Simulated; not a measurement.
**Phonon-limited resistivity of In2Au (Fm-3m)**

Aim: how strongly do electrons couple to phonons in In2Au (Fm-3m), and what resistivity does that give?

Program: an electronic-structure code. Level of theory: DFT PBEsol, scalar-relativistic, plane waves, PAW. Results are calculated unless marked as measured.

### 1. The structure

It takes space group Fm-3m (No. 225, cubic). Conventional cell: a = 6.502 Å, b = 6.502 Å, c = 6.502 Å, α = 90.00°, β = 90.00°, γ = 90.00°. Nearest to In lie 4 Au at 2.82 Å. Nearest to Au lie 8 In at 2.82 Å. Farther neighbours are not listed.

### 2. Relaxation

The structure is brought to rest under this functional.

input.yaml reads:

```yaml
crystal:
  lattice:
    - [0.0, 3.251, 3.251]
    - [3.251, 0.0, 3.251]
    - [3.251, 3.251, 0.0]
  atoms:
    - { symbol: In, position: [0.25, 0.25, 0.25] }
    - { symbol: In, position: [0.75, 0.75, 0.75] }
    - { symbol: Au, position: [0.0, 0.0, 0.0] }
kpoints:
  mp_grid: { grid: [8, 8, 8] }
hamiltonian:
  xc: pbesol
scf:
  occupations: { method: gaussian, width: 0.1 }
output:
  forces: true
  stress: true
  eigenvalues: true
  write_density: true
  write_potential: true
  elf: true
  volumetric_format: npy
relax:
  adjacent_minimum: "off"
  f_tol: 0.005
  max_steps: 80
  cell: { stress_tol: 0.05 }
```

On the command line:

```console
dft run input.yaml --threads 8 --pin off --max-ram 16384MiB --backend cpu --events-out ev --progress --plain --runs-dir out
```

Numbers of over 12 decimals in the logs are rounded to 6 here.

What it wrote:

```text
Engine: dft, aarch64-unknown-linux-gnu
Pseudopotentials: kind: paw
Pseudopotential: In, paw, valence charge 13, recommended cutoff 420 eV (normal), In.paw
Pseudopotential: Au, paw, valence charge 19, recommended cutoff 420 eV (normal), Au.paw
Functional definition: PBEsol
  exchange = pbesol_x
  correlation = pbesol_c
Crystal: 3 atoms, lattice volume = 68.720 Å³
Basis set: ecut = 420 eV, 1363 PW (Γ), exchange–correlation on 64×64×64 points (8 copies of the dense FFT grid, shifted against one another)
Bands: 27, of which v1, the nominal top of the filled ones, is band 23 counted from 1 (22 counted from 0)
Symmetry: 48 space group operations
Space group: Fm-3m (ITA 225), of the structure as read, at distance tolerance 4.1e-5 Å
k-points: 29 of 512
Non-local potential: In, projectors of the file, l = 0: 2, l = 1: 2, l = 2: 2, l = 3: 2
Non-local potential: Au, projectors of the file, l = 0: 3, l = 1: 2, l = 2: 2, l = 3: 1
PAW form: soft (Blöchl's): semilocal exchange-correlation on the pseudo side does not see the compensation charge
PAW frozen core: In, regenerated for the run's functional, and the local potential with it (the file was generated under x = pbe(κ = 0.804, μ = 0.219515), c = pbe(β = 0.066725))
PAW frozen core: Au, regenerated for the run's functional, and the local potential with it (the file was generated under x = pbe(κ = 0.804, μ = 0.219515), c = pbe(β = 0.066725))
PAW one-centre angular grid: In, 590 points (default); XC on 64 Gauss nodes
PAW one-centre angular grid: Au, 590 points (default); XC on 64 Gauss nodes
Initial density: superposition of atomic densities (neutral atoms: chi_scale 0, normalization atom), corrected by the library's trained network
Initial wavefunctions: pseudopotential atomic-orbital guess
Functional: x = pbesol(κ = 0.804, μ = 0.123457), c = pbesol(β = 0.046)
SCF iter   1: F=—  HF=-24058.677341 eV  |F-HF|=—  |Δ(HF+E_count)|=         —  Δρ=3.99e-3  dr2=9.59e-3  ethr=1.77e-3  ⟨swp⟩=5.9  Hψ=3168  notcnv=0
preconditioner: auto → none  [insulator: Δε(μ)=0.212 eV  Ē_g=13.824 eV  σ=0.100 eV  W_gap=0.84  n_scr=14 (ndim 8)  ℏωp=27.2 eV  f_vac=0.044  D(μ)=0.27/eV (n_scr^D=0)  ε∞_Penn≈4.9]
SCF iter   2: F=—  HF=-24058.676144 eV  |F-HF|=—  |Δ(HF+E_count)|=   1.20e-3  Δρ=1.92e-3  dr2=2.96e-3  ethr=2.13e-5  ⟨swp⟩=2.0  Hψ=1527  notcnv=0
SCF iter   3: F=—  HF=-24058.675620 eV  |F-HF|=—  |Δ(HF+E_count)|=   5.24e-4  Δρ=7.11e-4  dr2=3.30e-4  ethr=6.58e-6  ⟨swp⟩=2.0  Hψ=1001  notcnv=0
SCF iter   4: F=—  HF=-24058.675632 eV  |F-HF|=—  |Δ(HF+E_count)|=   1.18e-5  Δρ=3.08e-4  dr2=3.52e-5  ethr=7.33e-7  ⟨swp⟩=2.0  Hψ=960  notcnv=0
SCF iter   5: F=—  HF=-24058.675658 eV  |F-HF|=—  |Δ(HF+E_count)|=   2.60e-5  Δρ=4.36e-5  dr2=8.25e-7  ethr=7.83e-8  ⟨swp⟩=2.0  Hψ=973  notcnv=0
SCF iter   6: F=-24058.675659 eV  HF=-24058.675659 eV  |F-HF|=1.03e-8  |Δ(HF+E_count)|=   8.27e-7  Δρ=3.42e-6  dr2=7.10e-9  ethr=2.22e-10  ⟨swp⟩=11.0  Hψ=5861  notcnv=0
SCF 1 converged in 6 iterations: F = -24058.675659 eV  dr2 = 7.10e-9
  greatest PAW one-centre occupation: 1.001 electrons in one spin orbital (limit 2), on the Au atom at site 2 (counted from 0), in its partial waves of l = 0
relax step   1: F+E_penalty+E_count = -24058.67565892 eV  Δ(F+E_penalty+E_count) = +0.000e0 eV  max|allowed force component| = 3.238e-17 eV/Å  Δτ_max = 0.0000 Å  P = +1.299 GPa  Ω = 68.720 Å³  (6 SCF iters, dr2 threshold 1.00e-7 eV, accepted)
Crystal: 3 atoms, lattice volume = 70.896 Å³
Basis set: ecut = 420 eV, 1411 PW (Γ), exchange–correlation on 64×64×64 points (8 copies of the dense FFT grid, shifted against one another)
Initial density: handed on by an earlier stage of this run
Initial wavefunctions: those handed on with the density
iter 1 solved again at ethr=3.59e-5 eV; its pass at ethr=3.10e-3 eV (dr2=1.62e-2 eV) is discarded
SCF iter   1: F=—  HF=-24058.680303 eV  |F-HF|=—  |Δ(HF+E_count)|=         —  Δρ=3.68e-3  dr2=1.63e-2  ethr=3.59e-5  ⟨swp⟩=1.0  Hψ=4389  notcnv=0
preconditioner: auto → none  [insulator: Δε(μ)=0.140 eV  Ē_g=13.703 eV  σ=0.100 eV  W_gap=0.66  n_scr=14 (ndim 8)  ℏωp=26.8 eV  f_vac=0.045  D(μ)=0.48/eV (n_scr^D=0)  ε∞_Penn≈4.8]
SCF iter   2: F=—  HF=-24058.678928 eV  |F-HF|=—  |Δ(HF+E_count)|=   1.37e-3  Δρ=3.33e-3  dr2=1.05e-2  ethr=3.59e-5  ⟨swp⟩=2.0  Hψ=1436  notcnv=0
SCF iter   3: F=—  HF=-24058.676295 eV  |F-HF|=—  |Δ(HF+E_count)|=   2.63e-3  Δρ=7.17e-4  dr2=1.66e-4  ethr=2.34e-5  ⟨swp⟩=2.0  Hψ=1039  notcnv=0
SCF iter   4: F=—  HF=-24058.676266 eV  |F-HF|=—  |Δ(HF+E_count)|=   2.92e-5  Δρ=6.28e-5  dr2=1.26e-6  ethr=3.68e-7  ⟨swp⟩=2.1  Hψ=1394  notcnv=0
SCF iter   5: F=-24058.676266 eV  HF=-24058.676266 eV  |F-HF|=4.74e-8  |Δ(HF+E_count)|=   2.01e-7  Δρ=2.07e-5  dr2=1.29e-7  ethr=6.67e-10  ⟨swp⟩=11.1  Hψ=6055  notcnv=0
SCF 2 converged in 5 iterations: F = -24058.676266 eV  dr2 = 1.29e-7
  Residual-converged pass: ⟨swp⟩=1.1  Hψ=901  notcnv=0  max |occ|·‖R‖ = 7.0e-9 eV (tolerance 1.0e-8 eV)  dr2=1.29e-7  dr2_onsite=1.75e-8  max |Δocc| = 2.8e-10
relax step   2: F+E_penalty+E_count = -24058.67626625 eV  Δ(F+E_penalty+E_count) = -6.073e-4 eV  max|allowed force component| = 1.018e-16 eV/Å  Δτ_max = 0.0000 Å  P = -1.006 GPa  Ω = 70.896 Å³  energy of the carried Pulay correction = -6.881e-4 eV  (5 SCF iters, dr2 threshold 3.00e-7 eV, accepted)
Crystal: 3 atoms, lattice volume = 69.929 Å³
iter 1 solved again at ethr=7.01e-6 eV; its pass at ethr=3.10e-3 eV (dr2=3.15e-3 eV) is discarded
SCF iter   1: F=—  HF=-24058.680604 eV  |F-HF|=—  |Δ(HF+E_count)|=         —  Δρ=1.63e-3  dr2=3.09e-3  ethr=7.01e-6  ⟨swp⟩=1.5  Hψ=3815  notcnv=0
preconditioner: auto → none  [insulator: Δε(μ)=0.181 eV  Ē_g=13.761 eV  σ=0.100 eV  W_gap=0.80  n_scr=14 (ndim 8)  ℏωp=27.0 eV  f_vac=0.042  D(μ)=0.39/eV (n_scr^D=0)  ε∞_Penn≈4.9]
SCF iter   2: F=—  HF=-24058.680353 eV  |F-HF|=—  |Δ(HF+E_count)|=   2.51e-4  Δρ=1.45e-3  dr2=1.96e-3  ethr=6.87e-6  ⟨swp⟩=2.0  Hψ=1388  notcnv=0
SCF iter   3: F=—  HF=-24058.679851 eV  |F-HF|=—  |Δ(HF+E_count)|=   5.01e-4  Δρ=3.14e-4  dr2=3.00e-5  ethr=4.35e-6  ⟨swp⟩=2.0  Hψ=988  notcnv=0
SCF iter   4: F=—  HF=-24058.679840 eV  |F-HF|=—  |Δ(HF+E_count)|=   1.09e-5  Δρ=2.90e-5  dr2=2.89e-7  ethr=6.67e-10  ⟨swp⟩=9.3  Hψ=6220  notcnv=0
SCF iter   5: F=-24058.679840 eV  HF=-24058.679840 eV  |F-HF|=4.02e-9  |Δ(HF+E_count)|=   1.77e-8  Δρ=9.46e-6  dr2=2.26e-8  ethr=6.42e-10  ⟨swp⟩=6.3  Hψ=5159  notcnv=0
SCF 3 converged in 5 iterations: F = -24058.679840 eV  dr2 = 2.26e-8
relax step   3: F+E_penalty+E_count = -24058.67984034 eV  Δ(F+E_penalty+E_count) = -3.574e-3 eV  max|allowed force component| = 1.172e-16 eV/Å  Δτ_max = 0.0000 Å  P = -0.058 GPa  Ω = 69.929 Å³  energy of the carried Pulay correction = -3.852e-4 eV  (5 SCF iters, dr2 threshold 3.00e-7 eV, accepted)
[...]
relax step   4: F+E_penalty+E_count = -24058.67986878 eV  Δ(F+E_penalty+E_count) = -2.844e-5 eV  max|allowed force component| = 1.542e-16 eV/Å  Δτ_max = 0.0000 Å  P = +0.003 GPa  Ω = 69.871 Å³  energy of the carried Pulay correction = -3.668e-4 eV  (4 SCF iters, dr2 threshold 8.40e-9 eV, accepted)
Initial wavefunctions: pseudopotential atomic-orbital guess (no wavefunctions were taken with the density)
iter 1 solved again at ethr=1.86e-8 eV; its pass at ethr=3.10e-3 eV (dr2=8.35e-6 eV) is discarded
SCF iter   1: F=—  HF=-24058.680168 eV  |F-HF|=—  |Δ(HF+E_count)|=         —  Δρ=1.23e-4  dr2=3.37e-7  ethr=1.86e-8  ⟨swp⟩=3.9  Hψ=5508  notcnv=0
SCF iter   2: F=—  HF=-24058.680206 eV  |F-HF|=—  |Δ(HF+E_count)|=   3.72e-5  Δρ=6.10e-5  dr2=7.71e-8  ethr=7.49e-10  ⟨swp⟩=2.0  Hψ=1273  notcnv=0
SCF iter   3: F=—  HF=-24058.680219 eV  |F-HF|=—  |Δ(HF+E_count)|=   1.37e-5  Δρ=1.04e-5  dr2=2.19e-8  ethr=1.71e-10  ⟨swp⟩=2.0  Hψ=1001  notcnv=0
SCF iter   4: F=—  HF=-24058.680220 eV  |F-HF|=—  |Δ(HF+E_count)|=   2.98e-7  Δρ=3.23e-6  dr2=4.73e-9  ethr=4.86e-11  ⟨swp⟩=2.0  Hψ=1392  notcnv=0
SCF iter   5: F=—  HF=-24058.680220 eV  |F-HF|=—  |Δ(HF+E_count)|=   1.93e-8  Δρ=8.02e-7  dr2=1.04e-10  ethr=1.05e-11  ⟨swp⟩=2.0  Hψ=965  notcnv=0
SCF iter   6: F=-24058.680220 eV  HF=-24058.680220 eV  |F-HF|=4.37e-11  |Δ(HF+E_count)|=   1.67e-9  Δρ=1.25e-7  dr2=1.69e-12  ethr=1.00e-12  ⟨swp⟩=6.0  Hψ=3572  notcnv=0
SCF 5 converged in 6 iterations: F = -24058.680220 eV  dr2 = 1.69e-12
relax step   5: F+E_penalty+E_count = -24058.68021959 eV  Δ(F+E_penalty+E_count) = -3.508e-4 eV  max|allowed force component| = 8.327e-17 eV/Å  Δτ_max = 0.0000 Å  P = +0.000 GPa  Ω = 69.871 Å³  stress off target by 1.15e-4 GPa  SCF on the basis re-selected at this cell (its energy is not comparable with the rows above)  (6 SCF iters)
basis re-selected at this cell: Δ(F+E_penalty+E_count) = -3.508e-4 eV, ΔP = -0.003 GPa vs the last step (what re-selecting the basis moved, of the pressure what is left beyond the Pulay correction that the steps carried, after the strain that the cell walked since its last selection, with what the two solves' SCF thresholds leave and, on support functions, any second-order correction that the steps lacked; it is no m [...]
SCF converged after 6 iterations
Free energy (F): -24058.680220 eV
Harris-Foulkes:  -24058.680220 eV  (|F-HF|=4.37e-11)
Internal energy: -24058.678371 eV  (E = F + TS)
E sigma→0 (E₀):  -24058.679295 eV
Entropy (-TS):   -0.001848 eV (-0.616 meV/atom)
Fermi energy:    12.458830 eV
--- Per-component energies (eV) ---
  E_band       = -366.540133
  E_kinetic    = 1091.134052
  E_local      = -4709.095436  (includes V_loc(G=0)·N_el)
  E_nonlocal   = 810.944449
  E_hartree    = 1941.644683
  E_xc         = -655.120249
  E_vxc        = -476.449556  (∫ρ·V_xc dr)
  E_paw        = -17731.691644  (= ΣΔE_a)
  E_vpaw       = -966.364452  (= ΣTr[D̂ρ^β])
  E_aug_tail   = 0.001432  (compensation charges beyond the density's cutoff)
  E_ewald      = -4807.276942
  E_core_change = 0.781284  (= ΣΔE_core)
  E_smearing   = -0.001848  (= −TS)
  E_closure    = 0.000000  (closes the sum)
  Σ components = -24058.680220   (vs F -24058.680220, Δ=0.00e0)
--- Forces (eV/Å), atoms counted from 1 ---
  atom   1  In     0.00000000     0.00000000     0.00000000
  atom   2  In    -0.00000000    -0.00000000    -0.00000000
  atom   3  Au     0.00000000    -0.00000000     0.00000000
  max |Σ_I F_I| component: 1.39e-17 eV/Å
--- Stress (GPa, compression-positive) ---
        0.000115       0.000000       0.000000
        0.000000       0.000115       0.000000
        0.000000       0.000000       0.000115
  P = ⅓ Tr σ = 0.0001 GPa (0.001 kbar)
--- Band table (eV; the first three rows and the last of 29) ---
  k-point 0: bands = [... 19 lower, 7.8068, 12.7232, 15.5727, 15.5727, 15.5727, 16.2251, 16.2251, 16.2251]
  k-point 1: bands = [... 19 lower, 7.7877, 12.3226, 14.0263, 14.9056, 14.9056, 16.3034, 16.6730, 16.6730]
  k-point 2: bands = [... 19 lower, 7.7591, 10.5145, 13.8202, 14.1254, 14.1254, 16.0861, 16.5459, 16.5459]
  k-point 28: bands = [... 19 lower, 8.0180, 8.6413, 8.6413, 10.4137, 16.1022, 16.1022, 17.5110, 18.2393]
--- Relaxed structure (4 steps of the walk, 4 accepted, 1 SCFs on fresh bases) ---
  F+E_penalty+E_count = -24058.68021959 eV   max|allowed force component| = 8.327e-17 eV/Å   (the final SCF, on the basis selected at the relaxed cell)
  cell:  # Å, volume = 69.8712 Å³
    - [0, 3.269059, 3.269059]
    - [3.269059, 0, 3.269059]
    - [3.269059, 3.269059, 0]
  atoms:
    - { symbol: In, position: [0.25, 0.25, 0.25] }
    - { symbol: In, position: [0.750000, 0.750000, 0.750000] }
    - { symbol: Au, position: [0, 0, 0] }
```

Run time: 3.2 s. Hardware: 8 threads of Arm Neoverse V1, shared host; peak memory 0.47 GiB.

Relaxation path:

```
step  energy less that of the first step (eV)  largest force component (eV/Å)  pressure (GPa)  volume (Å³)
   1                                   0.0000                          0.0000            1.30        68.72
   2                                  -0.0006                          0.0000           -1.01        70.90
   3                                  -0.0042                          0.0000           -0.06        69.93
   4                                  -0.0042                          0.0000            0.00        69.87
  5*                                  -0.0046                          0.0000            0.00        69.87
```

Relaxation steps marked * repeat the geometry before them on a plane-wave basis chosen anew for their cell, so energy and pressure can jump there.

Forces are held to the 48 operations that the run works with; a distortion that breaks them can't arise in this run.

```
conventional cell, symmetrised  before  after  change
                         a (Å)   6.502  6.538  +0.6 %
                         b (Å)   6.502  6.538  +0.6 %
                         c (Å)   6.502  6.538  +0.6 %
              volume (Å³/atom)   22.91  23.29  +1.7 %
```

The relaxed structure:

```
In Au
1.0
     0.00000    3.26906    3.26906
     3.26906    0.00000    3.26906
     3.26906    3.26906    0.00000
In Au
2 1
Direct
  0.25000 0.25000 0.25000
  0.75000 0.75000 0.75000
  0.00000 0.00000 0.00000
```

This step gave:

- pressure: 1.15e-4 GPa
- volume per atom: 23.29 Å³
- metallic on mesh: yes
- gap on the k-mesh: 0 eV

Electrostatic potential energy in the ac plane of a cell with a along [110], b along [-110] and c along [001] of the cube at fractional y = 0.000, with atoms of In and Au within 0.2 Å of it. With pseudopotentials it is smooth inside the atoms' cores, unlike the true potential.

Ten even steps from '0' (-37 eV) to '9' (16 eV), each cell a mean:
```
00489999996100048999999610
13788767888411378876788841
67887423588876788742358887
99984111379999998411137999
99984111269999998411126999
99985211379999998521137999
99998544789999999854478999
99999888999999999988899999
99999999999999999999999999
99999999999999999999999999
99998767899999999876789999
99987423589999998742358999
99984111379999998411137999
99984111269999998411126999
88985211379988898521137998
45888544788744588854478874
01589888897300158988889730
00389999996100038999999610
```
Columns run along a (9.2 Å; values clipped at the 3rd and 97th percentile), rows up along c (6.5 Å), edges of the conventional cell, whose origin can differ from the input's. Atoms in or near the plane, at fractional coordinates: In at (0.25, 0.25), In at (0.75, 0.25), In at (0.25, 0.75), In at (0.75, 0.75), Au at (0.00, 0.00), Au at (0.50, 0.00).

Valence density in the ac plane of a cell with a along [110], b along [-110] and c along [001] of the cube at fractional y = 0.000, with atoms of In and Au within 0.2 Å of it. It is the smooth field of the valence electrons, not physical close to the nuclei.

Ten even steps from '0' (0 e/Å³) to '9' (13 e/Å³), each cell a mean:
```
85100000000378510000000037
32000000000133200000000013
00000121000000000012100000
00000365100000000036510000
00001486200000000148620000
00000243100000000024310000
00000010000000000001000000
00000000000000000000000000
00000000000000000000000000
00000000000000000000000000
00000000000000000000000000
00000121000000000012100000
00000365100000000036510000
00001486200000000148620000
00000243100000000024310000
10000010000011000001000001
53100000000245310000000024
95100000000389510000000038
```
Columns run along a (9.2 Å), rows up along c (6.5 Å), edges of the conventional cell, whose origin can differ from the input's. Atoms in or near the plane, at fractional coordinates: In at (0.25, 0.25), In at (0.75, 0.25), In at (0.25, 0.75), In at (0.75, 0.75), Au at (0.00, 0.00), Au at (0.50, 0.00).

ELF in the ac plane of a cell with a along [110], b along [-110] and c along [001] of the cube at fractional y = 0.000, with atoms of In and Au within 0.2 Å of it. It is the smooth field of the valence electrons, not physical close to the nuclei.

Ten even steps from '_' (0.00) to '@' (0.73), each cell a mean:
```
@@##++====------======**%%@@##++====------======**%%
##**====------------==++**##**====------------==++**
++====------::::----====++++====------::::----====++
--==------..____::----==----==------..____::----==--
----------______::------------------______::--------
..::::----::__..------::....::::----::__..------::..
__....::------------::..____....::------------::..__
____..::----------::..________..::----------::..____
______..::--------::..__________..::--------::..____
______..::--------::..__________..::--------::..____
____..::----------::::..______..::----------::::..__
....::------::::----::........::------::::----::....
::::------..____::----::::::::------..____::----::::
----------______::------------------______::--------
======----::__..::----==========----::__..::----====
**++====------------====++**++====------------====++
%%##++==----------====**##%%##++==----------====**##
@@%%**======----====++##@@@@%%**======----====++##@@
```
Columns run along a (9.2 Å), rows up along c (6.5 Å), edges of the conventional cell, whose origin can differ from the input's. Atoms in or near the plane, at fractional coordinates: In at (0.25, 0.25), In at (0.75, 0.25), In at (0.25, 0.75), In at (0.75, 0.75), Au at (0.00, 0.00), Au at (0.50, 0.00).

The largest force is now zero by symmetry and the largest stress component 1.1e-4 GPa, small enough for phonons.

(Part 1 of 3 ends here.)

[Logs are printed without paths, hosts, clocks, repeated set-up lines and the standing remarks that a program may print on its own settings, such as how far it seeks lower states.]

[Hosts, paths, dates, database ids (printed as entryN), source tags and the programs' standing remarks are cut or masked in the printed files.]
